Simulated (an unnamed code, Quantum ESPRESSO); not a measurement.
# Ca(100), 5 layers, one monolayer of In on top sites: vacuum level and surface dipole, part 2 of 9

Wanted: work functions and the surface dipole of Ca(100), 5 layers, one monolayer of In on top sites at several levels, with their cost.

Quantum ESPRESSO 7.5; plane-wave DFT, PBE, GBRV ultrasoft pseudopotentials; geometry and cross-check by the unnamed code with PAW datasets.

So far. Step 2 (Relaxation with the unnamed code): The relaxation lowers the energy by 2 meV an atom. Held were the atoms numbered 1, 2 and 3; the forces quoted are those on the free ones.

## 3. Self-consistent run

The two faces differ, so the slab has a dipole. tefield with eamp = 0 and dipfield cancel the false field of the periodic images; the ramp (emaxpos, eopreg) must lie in the vacuum. pw.x drops all symmetry for this, which costs k-points.

Level of this step: plane-wave DFT, PBE, GBRV ultrasoft pseudopotentials (Quantum ESPRESSO 7.5).

File scf.in:

```
&control
  prefix = 'scf'
  outdir = './out'
  pseudo_dir = './pseudo'
  calculation = 'scf'
  tprnfor = .true.
  tefield = .true.
  dipfield = .true.
/
&system
  ibrav = 0
  nat = 6
  ntyp = 2
  ecutwfc = 40
  ecutrho = 200
  occupations = 'smearing'
  smearing = 'mv'
  degauss = 0.02
  edir = 3
  emaxpos = 0.97
  eopreg = 0.04
  eamp = 0.0
/
&electrons
  conv_thr = 1e-07
  mixing_beta = 0.4
  electron_maxstep = 120
  mixing_mode = 'local-TF'
/
ATOMIC_SPECIES
  Ca  40.0780  ca_pbe_v1.uspp.F.UPF
  In  114.8180  in_pbe_v1.4.uspp.F.UPF
CELL_PARAMETERS angstrom
  3.94565583900000 0.00000000000000 0.00000000000000
  0.00000000000000 3.94565583900000 0.00000000000000
  0.00000000000000 0.00000000000000 30.16000000000000
ATOMIC_POSITIONS crystal
  Ca  0.000000000000 0.000000000000 0.275198939000
  Ca  0.500000000000 0.500000000000 0.367705570300
  Ca  0.000000000000 0.000000000000 0.460212201600
  Ca  0.500000000000 0.500000000000 0.550842840871
  Ca  0.000000000000 0.000000000000 0.641785930012
  In  0.000000000000 0.000000000000 0.751168352391
K_POINTS automatic
  8 8 1 0 0 0
```

The run is started by

```console
> OMP_NUM_THREADS=1 mpirun -n 4 pw.x -nk 4 -in scf.in > scf.out
```

The program printed:

```text
Program PWSCF v.7.5 starts
[citation notice left out]

     Parallel version (MPI & OpenMP), running on       4 processor cores
     Number of MPI processes:                 4
     Threads/MPI process:                     1

     MPI processes distributed on     1 nodes
[...]
Current dimensions of program PWSCF are:
     Max number of different atomic species (ntypx) = 10
     Max number of k-points (npk) =  40000
     Max angular momentum in pseudopotentials (lmaxx) =  4
     Presently no symmetry can be used with electric field

     K-points division:     npool     =       4
     Subspace diagonalization in iterative solution of the eigenvalue problem:
     a serial algorithm will be used

     G-vector sticks info
     --------------------
     sticks:   dense  smooth     PW     G-vecs:    dense   smooth      PW
     Sum         885     709    213               151477   108089   17753

     Using Slab Decomposition

     bravais-lattice index     =            0
     lattice parameter (alat)  =       7.4562  a.u.
     unit-cell volume          =    3168.5921 (a.u.)^3
     number of atoms/cell      =            6
     number of atomic types    =            2
     number of electrons       =        63.00
     number of Kohn-Sham states=           38
     kinetic-energy cutoff     =      40.0000  Ry
     charge density cutoff     =     200.0000  Ry
     scf convergence threshold =      1.0E-07
     mixing beta               =       0.4000
     number of iterations used =            8  local-TF  mixing
     Exchange-correlation=  SLA  PW   PBX  PBC
                           (   1   4   3   4   0   0   0)

     celldm(1)=   7.456209  celldm(2)=   0.000000  celldm(3)=   0.000000
     celldm(4)=   0.000000  celldm(5)=   0.000000  celldm(6)=   0.000000

     crystal axes: (cart. coord. in units of alat)
               a(1) = (   1.000000   0.000000   0.000000 )
               a(2) = (   0.000000   1.000000   0.000000 )
               a(3) = (   0.000000   0.000000   7.643850 )

     reciprocal axes: (cart. coord. in units 2 pi/alat)
               b(1) = (  1.000000  0.000000  0.000000 )
               b(2) = (  0.000000  1.000000  0.000000 )
               b(3) = (  0.000000  0.000000  0.130824 )

     PseudoPot. # 1 for Ca read from file:
     ./pseudo/ca_pbe_v1.uspp.F.UPF
     Pseudo is Ultrasoft + core correction, Zval = 10.0
     Generated by new atomic code, or converted to UPF format
     Using radial grid of  845 points,  6 beta functions with:
                l(1) =   0
                l(2) =   0
                l(3) =   1
                l(4) =   1
                l(5) =   2
                l(6) =   2
     Q(r) pseudized with  8 coefficients,  rinner =    1.500   1.500   1.500
                                                       1.500   1.500

     PseudoPot. # 2 for In read from file:
     ./pseudo/in_pbe_v1.4.uspp.F.UPF
     Pseudo is Ultrasoft + core correction, Zval = 13.0
     Generated by new atomic code, or converted to UPF format
     Using radial grid of  889 points,  6 beta functions with:
                l(1) =   0
                l(2) =   0
                l(3) =   1
                l(4) =   1
                l(5) =   2
                l(6) =   2
     Q(r) pseudized with  6 coefficients,  rinner =    1.400   1.400   1.400
                                                       1.400   1.400

     atomic species   valence    mass     pseudopotential
     Ca               10.00    40.07800     Ca( 1.00)
     In               13.00   114.81800     In( 1.00)

     No symmetry found

   Cartesian axes

     site n.     atom                  positions (alat units)
         1        Ca     tau(   1) = (   0.0000000   0.0000000   2.1035793  )
         2        Ca     tau(   2) = (   0.5000000   0.5000000   2.8106861  )
         3        Ca     tau(   3) = (   0.0000000   0.0000000   3.5177929  )
         4        Ca     tau(   4) = (   0.5000000   0.5000000   4.2105599  )
         5        Ca     tau(   5) = (   0.0000000   0.0000000   4.9057152  )
         6        In     tau(   6) = (   0.0000000   0.0000000   5.7418179  )

     number of k points=    34  Marzari-Vanderbilt smearing, width (Ry)=  0.0200
                       cart. coord. in units 2pi/alat
        k(    1) = (   0.0000000   0.0000000   0.0000000), wk =   0.0312500
        k(    2) = (   0.0000000   0.1250000   0.0000000), wk =   0.0625000
        k(    3) = (   0.0000000   0.2500000   0.0000000), wk =   0.0625000
        k(    4) = (   0.0000000   0.3750000   0.0000000), wk =   0.0625000
        k(    5) = (   0.0000000  -0.5000000   0.0000000), wk =   0.0312500
        k(    6) = (   0.1250000   0.0000000   0.0000000), wk =   0.0625000
        k(    7) = (   0.1250000   0.1250000   0.0000000), wk =   0.0625000
        k(    8) = (   0.1250000   0.2500000   0.0000000), wk =   0.0625000
        k(    9) = (   0.1250000   0.3750000   0.0000000), wk =   0.0625000
        k(   10) = (   0.1250000  -0.5000000   0.0000000), wk =   0.0625000
[...]
k(   34) = (  -0.5000000  -0.5000000   0.0000000), wk =   0.0312500

     Dense  grid:   151477 G-vectors     FFT dimensions: (  36,  36, 270)

     Smooth grid:   108089 G-vectors     FFT dimensions: (  32,  32, 240)

     Initial potential from superposition of free atoms

     starting charge      61.4727, renormalised to      63.0000

     negative rho (up, down):  2.633E-04 0.000E+00

     Adding external electric field

     Computed dipole along edir(3) :
        Dipole               20.2098 Ry au,         51.3681 Debye
        Dipole field          0.0802 Ry au,

        Potential amp.       -8.7707 Ry
        Total length         54.7144 bohr

     Starting wfcs are   59 randomized atomic wfcs

     Self-consistent Calculation

     iteration #  1     ecut=    40.00 Ry     beta= 0.40
     Davidson diagonalization with overlap
     c_bands:  3 eigenvalues not converged
     c_bands:  5 eigenvalues not converged
     c_bands:  2 eigenvalues not converged
     c_bands:  1 eigenvalues not converged
     c_bands:  2 eigenvalues not converged
     c_bands:  2 eigenvalues not converged
     c_bands:  5 eigenvalues not converged
     c_bands:  3 eigenvalues not converged
     c_bands:  1 eigenvalues not converged
     ethr =  1.00E-02,  avg # of iterations = 20.0

[...]
total energy              =    -507.99136929 Ry
     estimated scf accuracy    <       0.00091404 Ry

     iteration # 98     ecut=    40.00 Ry     beta= 0.40
[...]
negative rho (up, down):  2.495E-05 0.000E+00

[...]
Dipole               -0.1440 Ry au,         -0.3660 Debye
[...]
total energy              =    -507.99138706 Ry
     estimated scf accuracy    <       0.00002457 Ry

     iteration # 99     ecut=    40.00 Ry     beta= 0.40
[...]
negative rho (up, down):  2.444E-05 0.000E+00

[...]
Dipole               -0.1433 Ry au,         -0.3642 Debye
[...]
total energy              =    -507.99139309 Ry
     estimated scf accuracy    <       0.00001598 Ry

     iteration #100     ecut=    40.00 Ry     beta= 0.40
[...]
negative rho (up, down):  1.156E-05 0.000E+00

[...]
Dipole               -0.1433 Ry au,         -0.3642 Debye
[...]
total energy              =    -507.99139284 Ry
     estimated scf accuracy    <       0.00002307 Ry

     iteration #101     ecut=    40.00 Ry     beta= 0.40
[...]
negative rho (up, down):  1.078E-05 0.000E+00

[...]
Dipole               -0.1435 Ry au,         -0.3646 Debye
[...]
total energy              =    -507.99139150 Ry
     estimated scf accuracy    <       0.00002895 Ry

     iteration #102     ecut=    40.00 Ry     beta= 0.40
[...]
negative rho (up, down):  1.907E-05 0.000E+00

[...]
Dipole               -0.1434 Ry au,         -0.3646 Debye
[...]
total energy              =    -507.99139218 Ry
     estimated scf accuracy    <       0.00000119 Ry

     iteration #103     ecut=    40.00 Ry     beta= 0.40
[...]
negative rho (up, down):  5.237E-05 0.000E+00

[...]
Dipole               -0.1431 Ry au,         -0.3637 Debye
[...]
total energy              =    -507.99139235 Ry
     estimated scf accuracy    <       0.00000245 Ry

     iteration #104     ecut=    40.00 Ry     beta= 0.40
[...]
negative rho (up, down):  5.285E-05 0.000E+00

[...]
Dipole               -0.1430 Ry au,         -0.3634 Debye
[...]
total energy              =    -507.99139234 Ry
     estimated scf accuracy    <       0.00000033 Ry

     iteration #105     ecut=    40.00 Ry     beta= 0.40
[...]
negative rho (up, down):  4.319E-05 0.000E+00

[...]
Dipole               -0.1441 Ry au,         -0.3663 Debye
[...]
End of self-consistent calculation

          k = 0.0000 0.0000 0.0000 ( 13595 PWs)   bands (ev):

   -41.3627 -41.0135 -40.7402 -40.7216 -40.6784 -22.3789 -22.2734 -22.2733
   -21.9943 -21.9584 -21.9584 -21.7571 -21.6954 -21.6937 -21.6937 -21.6644
   -21.6644 -21.6507 -21.6260 -21.6260 -13.5430 -13.4989 -13.4818 -13.4818
   -13.4221  -4.4624  -2.4919  -2.0138  -1.2610  -0.3592   0.4378   1.1826
     1.8026   1.9524   2.1328   2.5145   2.6494   3.0295

          k = 0.0000 0.1250 0.0000 ( 13595 PWs)   bands (ev):

   -41.3621 -41.0130 -40.7394 -40.7211 -40.6779 -22.3779 -22.2827 -22.2726
   -21.9933 -21.9680 -21.9575 -21.7549 -21.7115 -21.6919 -21.6874 -21.6754
   -21.6641 -21.6495 -21.6344 -21.6257 -13.5406 -13.4912 -13.4851 -13.4815
   -13.4249  -4.3389  -2.3211  -1.8495  -1.1051  -0.2109   0.5771   1.2828
     1.8554   1.9529   2.1081   2.4680   2.6115   2.9476

          k = 0.0000 0.2500 0.0000 ( 13559 PWs)   bands (ev):

   -41.3608 -41.0116 -40.7376 -40.7200 -40.6766 -22.3757 -22.3052 -22.2707
   -21.9922 -21.9899 -21.9555 -21.7515 -21.7363 -21.6963 -21.6884 -21.6875
   -21.6637 -21.6547 -21.6483 -21.6250 -13.5366 -13.4931 -13.4809 -13.4706
   -13.4316  -3.9901  -1.8252  -1.3763  -0.6634   0.1985   0.9567   1.4940
     1.6883   1.8381   2.0228   2.1064   2.3066   2.6227

          k = 0.0000 0.3750 0.0000 ( 13529 PWs)   bands (ev):

   -41.3594 -41.0102 -40.7358 -40.7189 -40.6754 -22.3734 -22.3276 -22.2688
   -22.0142 -21.9884 -21.9535 -21.7590 -21.7548 -21.7117 -21.6933 -21.6826
   -21.6675 -21.6638 -21.6511 -21.6243 -13.5340 -13.5011 -13.4802 -13.4487
   -13.4382  -3.5205  -1.0535  -0.6547  -0.0276   0.6449   0.7949   0.8977
     1.3153   1.5355   1.7355   1.9324   2.2130   2.3679

          k = 0.0000-0.5000 0.0000 ( 13512 PWs)   bands (ev):

   -41.3589 -41.0096 -40.7350 -40.7185 -40.6748 -22.3725 -22.3369 -22.2680
   -22.0236 -21.9875 -21.9527 -21.7682 -21.7592 -21.7174 -21.6932 -21.6802
   -21.6731 -21.6641 -21.6519 -21.6240 -13.5332 -13.5044 -13.4800 -13.4410
   -13.4393  -3.2562  -0.1139  -0.0819   0.1087   0.2450   0.2616   0.4868
     1.2373   1.5818   1.6533   2.0418   2.0595   2.4679

          k = 0.1250 0.0000 0.0000 ( 13595 PWs)   bands (ev):

   -41.3621 -41.0130 -40.7394 -40.7211 -40.6779 -22.3779 -22.2827 -22.2725
   -21.9933 -21.9680 -21.9575 -21.7549 -21.7115 -21.6919 -21.6874 -21.6754
   -21.6641 -21.6495 -21.6344 -21.6257 -13.5406 -13.4912 -13.4851 -13.4815
   -13.4249  -4.3389  -2.3211  -1.8495  -1.1051  -0.2109   0.5771   1.2828
     1.8554   1.9529   2.1081   2.4680   2.6115   2.9476

[...]
the Fermi energy is     1.3302 ev

!    total energy              =    -507.99139233 Ry
     estimated scf accuracy    <       0.00000003 Ry
     smearing contrib. (-TS)   =      -0.00192096 Ry
     internal energy E=F+TS    =    -507.98947136 Ry

     The total energy is F=E-TS. E is the sum of the following terms:
     one-electron contribution =   -1818.43226630 Ry
     hartree contribution      =     910.31265477 Ry
     xc contribution           =     -96.37963046 Ry
     ewald contribution        =     496.50968828 Ry
     electric field correction =       0.00008235 Ry

     convergence has been achieved in 105 iterations

     negative rho (up, down):  4.319E-05 0.000E+00

     Forces acting on atoms (cartesian axes, Ry/au):

     atom    1 type  1   force =     0.00000006    0.00000071    0.00492080
     atom    2 type  1   force =     0.00000065    0.00000020   -0.00254632
     atom    3 type  1   force =    -0.00000015   -0.00000101   -0.00211636
     atom    4 type  1   force =    -0.00000008    0.00000078   -0.00015424
     atom    5 type  1   force =    -0.00000013   -0.00000006    0.00034533
     atom    6 type  2   force =    -0.00000036   -0.00000061   -0.00044921

     Total force =     0.005960     Total SCF correction =     0.000640
     SCF correction compared to forces is large: reduce conv_thr to get better values

[...]
=------------------------------------------------------------------------------=
   JOB DONE.
=------------------------------------------------------------------------------=
[key lines of the parts left out:]
Dipole field         -0.0006 Ry au,
```

This step gave:

| Item | Value |
| --- | --- |
| free energy | -6911.5750 eV |
| Fermi energy | 1.330 eV |
| dipole along the normal | -0.07626 e·Å |

The run needed 105 iterations to bring the estimated error under 1e-07 Ry; the largest force on any atom, held or free, is 0.13 eV/Å.

## 4. Electrostatic potential

The vacuum level is read from the electrostatic potential (plot_num = 11), averaged over planes.

File pot.in:

```
&inputpp
  prefix = 'scf'
  outdir = './out'
  filplot = 'pot.dat'
  plot_num = 11
/
```

The run is started by

```console
> OMP_NUM_THREADS=1 mpirun -n 4 pp.x -in pot.in > pot.out
```

The program printed:

```text
[banner, memory and clock lines left out]
Program POST-PROC v.7.5 starts

          URL

     ./out/scf.save/

     IMPORTANT: XC functional enforced from input :
     Exchange-correlation= PBE
                           (   1   4   3   4   0   0   0)
     Any further DFT definition will be discarded
     Please, verify this is what you really want

     negative rho (up, down):  4.319E-05 0.000E+00

     Adding external electric field

     Computed dipole along edir(3) :
        Dipole               -0.1441 Ry au,         -0.3663 Debye
        Dipole field         -0.0006 Ry au,

        Potential amp.        0.0625 Ry
        Total length         54.7144 bohr

     Calling punch_plot, plot_num =  11

     Adding external electric field

     Computed dipole along edir(3) :
        Dipole               -0.1441 Ry au,         -0.3663 Debye
        Dipole field         -0.0006 Ry au,

        Potential amp.        0.0625 Ry
        Total length         54.7144 bohr

     Writing data to file  pot.dat
     Message from routine chdens:
     namelist plot not found or invalid, exiting
```

Numbers from this step:

| Item | Value |
| --- | --- |
| work function of the upper face | 3.657 eV |
| slope of the potential above | 9.87e-4 eV/Å |
| upper vacuum line continued to the top atoms, over the Fermi level | 3.652 eV |
| work function of the lower face | 2.770 eV |
| slope of the potential below | -0.001612 eV/Å |
| lower vacuum line continued to the bottom atoms, over the Fermi level | 2.761 eV |

The potential energy, planar mean oscillates, so the rows of the table below give means over windows of 1 Å about each position, cut where the curve ends. Its maxima inside the range that stand out by 2 % of the span (Å: eV): 9.7: 0.799, 12.5: 0.732, 15.2: 0.573, 18.0: 0.690, 21.1: 2.56, 29.2: 3.66. Its minima: 8.3: -9.58, 11.1: -9.22, 13.9: -9.23, 16.6: -9.22, 19.3: -9.55, 22.7: -8.41.

Electrostatic potential energy of an electron, with the sawtooth; zero at the Fermi level. Table of potential energy, planar mean by z; means over each step:

```
z (Å)  potential energy, planar mean (eV)
    0                                2.84
    1                                2.77
    2                                2.77
    3                                2.77
    4                                2.76
    5                                2.71
    6                                2.37
    7                               0.591
    8                               -6.74
    9                               -2.97
   10                              -0.207
   11                               -7.35
   12                               -1.23
   13                               -1.42
   14                               -7.26
   15                              -0.273
   16                               -3.68
   17                               -5.62
   18                               0.201
   19                               -6.14
   20                               -3.36
   21                                2.15
   22                               -2.79
   23                               -5.74
   24                                2.10
   25                                3.50
   26                                3.64
   27                                3.66
   28                                3.66
   29                                3.63
   30                                3.28
```

Electrostatic potential energy in the ca plane at fractional y = 0.000, with atoms of Ca and In within 0.2 Å of it. With pseudopotentials it is smooth inside the atoms' cores, unlike the true potential.

Ten even steps from '0' (-69 eV) to '9' (4 eV), each cell a mean:
```
73003799999999974002789973002689999999999999
86446899999999987546899986445799999999999999
98888999999999998888999998888999999999999999
99999999999999999999999999999999999999999999
99999999999999999999999999999999999999999999
99999999999999999999999999999999999999999999
99889999999999999889999999989999999999999999
88667899999999988667899997657899999999999999
85114799999999985114789975213699999999999999
72002789999999972001689963001589999999999999
```
Columns run along c (16.0 Å, from fractional 0.43 to 0.96 of the cell; values clipped at the 3rd and 97th percentile), rows up along a (3.9 Å). Atoms in or near the plane, at fractional coordinates: Ca at (0.46, 0.00), Ca at (0.64, 0.00), In at (0.75, 0.00).

The vacuum is flat to 1.6 meV/Å, so its level is well defined. Inside the slab the curve depends on the local part of the pseudopotentials; only the vacuum level has a meaning of its own.

(Continued in part 3 of 9.)

[Logs are printed without paths, hosts, clocks, repeated set-up lines and the standing remarks that a program may print on its own settings, such as how far it seeks lower states.]

[Hosts, paths, dates, database ids (printed as entryN), source tags and the programs' standing remarks are cut or masked in the printed files.]

[Maps of the electrostatic potential energy from the unnamed code leave out the sawtooth potential of an applied field or a dipole correction, so their vacuum need not be flat; planar profiles and work functions include it.]
